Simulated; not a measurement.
Rows from a G0W0 calculation on CF/CF (chair bilayer) (G0W0 on PBEsol, plane waves, PAW; PAW set soft_1; 6×6×1 mesh, 220 empty bands, screening to 55 eV, PAW set soft_1 files), in eV. Spin-orbit coupling is left out.

```csv
row,k,band,start,Σx,Σc at the solution,Vxc
A,Γ,c1,-4.615,-11.078,-3.587,-16.752
B,Γ,c2,-4.330,-11.553,-3.625,-17.376
C,Γ,v1,-7.568,-25.612,3.343,-21.044
```

Question: Give the quasiparticle energies and the shift of each level.

The quasiparticle equation reads E = start + Σx + Σc(E) − Vxc.

```csv
row,E (eV),shift (eV)
A,-2.528,+2.088
B,-2.132,+2.198
C,-8.793,−1.225
```

Limits: not at the basis limit; coarse mesh for a sheet.

The run (G0W0, PBEsol, CF, 8 atoms, k-mesh 6×6×1, cutoff 420 eV, 220 empty bands, screening cutoff 55 eV, contour deformation) took 43 s on 4 threads of Arm Neoverse V2, shared host.

[Paths, hosts, dates, memory and timing lines, banners, echoed tables and standing remarks are left out of the program output.]

[Logs are printed without paths, hosts, clocks, repeated set-up lines and the standing remarks that a program may print on its own settings, such as how far it seeks lower states.]

[Runs of the session that timed out or met a known fault of the program may be left out.]

[Cells called generated may have been cut or substituted from an entry of the Crystallography Open Database or the Materials Project.]

[Hosts, paths, dates, database ids (printed as entryN), source tags and the programs' standing remarks are cut or masked in the printed files.]
